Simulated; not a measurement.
# Is the response still linear at 0.25 V/Å? 1T-ZnBr2 monolayer

The dipole of a slab grows in proportion to a weak field along its normal. Does the weak-field slope carry to a strong field?

Set-up. Plane waves with PAW datasets (the program's set soft_2), RPBE-D3(BJ); atoms held at their relaxed places, 18 Å of vacuum, dipole correction, cell area 11.14 Å², 18×18 k-points, smearing 0.02585 eV. Without field the slab has a gap of 3.60 eV.

```tsv
run	field (V/Å)	dipole (e·Å)
run 1	−0.03	−0.00861
run 2	0.00	0.00000
run 3	0.03	0.00861
run 4	0.25	?
```

**Question.** What value belongs in the row marked “?”, and how far can the other rows tell?

A least-squares line through the 3 rows shown has slope 0.287000 and intercept 0.000000; no row lies more than 0.00001 e·Å off it. A perfect conductor with that slope would be 180.95 × 0.28700 / 11.14 = 4.66 Å thick. At 0.25 it gives 0.287000 × 0.25 + 0.000000 = 0.07175 e·Å, beyond the rows fitted. Rounding and scatter of the rows alone allow about ±0.00004 e·Å there.

The run itself gives 0.07178 e·Å: a miss of +0.00003 e·Å. That is under 1 % of the induced dipole, so the response is still linear.

Caveats: Ions are held, so this is the electronic response. Of the series that stay linear within 1 %, this collection keeps about one in seven, and it keeps all that bend.

Wall times in the study that this comes from, which may hold more runs than are used here (ZnBr2, 3 atoms, cutoff 420 eV), all on 4 threads of Arm Neoverse V2, shared host:

| run | level | k-mesh | runs | wall time |
| --- | --- | --- | --- | --- |
| cell relaxation | RPBE-D3(BJ) | 12×12×1 | 1 | 11 s |
| SCF, bands and DOS | RPBE-D3(BJ) | 18×18×1 | 2 | 12 to 13 s each |
| SCF and bands | RPBE-D3(BJ) | 18×18×1 | 4 | 7.6 to 7.8 s each |
| relaxation of atoms | RPBE-D3(BJ) | 12×12×1 | 2 | 5.6 s each |
| SCF and bands | PBE, spin-orbit | 12×12×1 | 2 | 24 to 30 s each |

[Logs are printed without paths, hosts, clocks, repeated set-up lines and the standing remarks that a program may print on its own settings, such as how far it seeks lower states.]
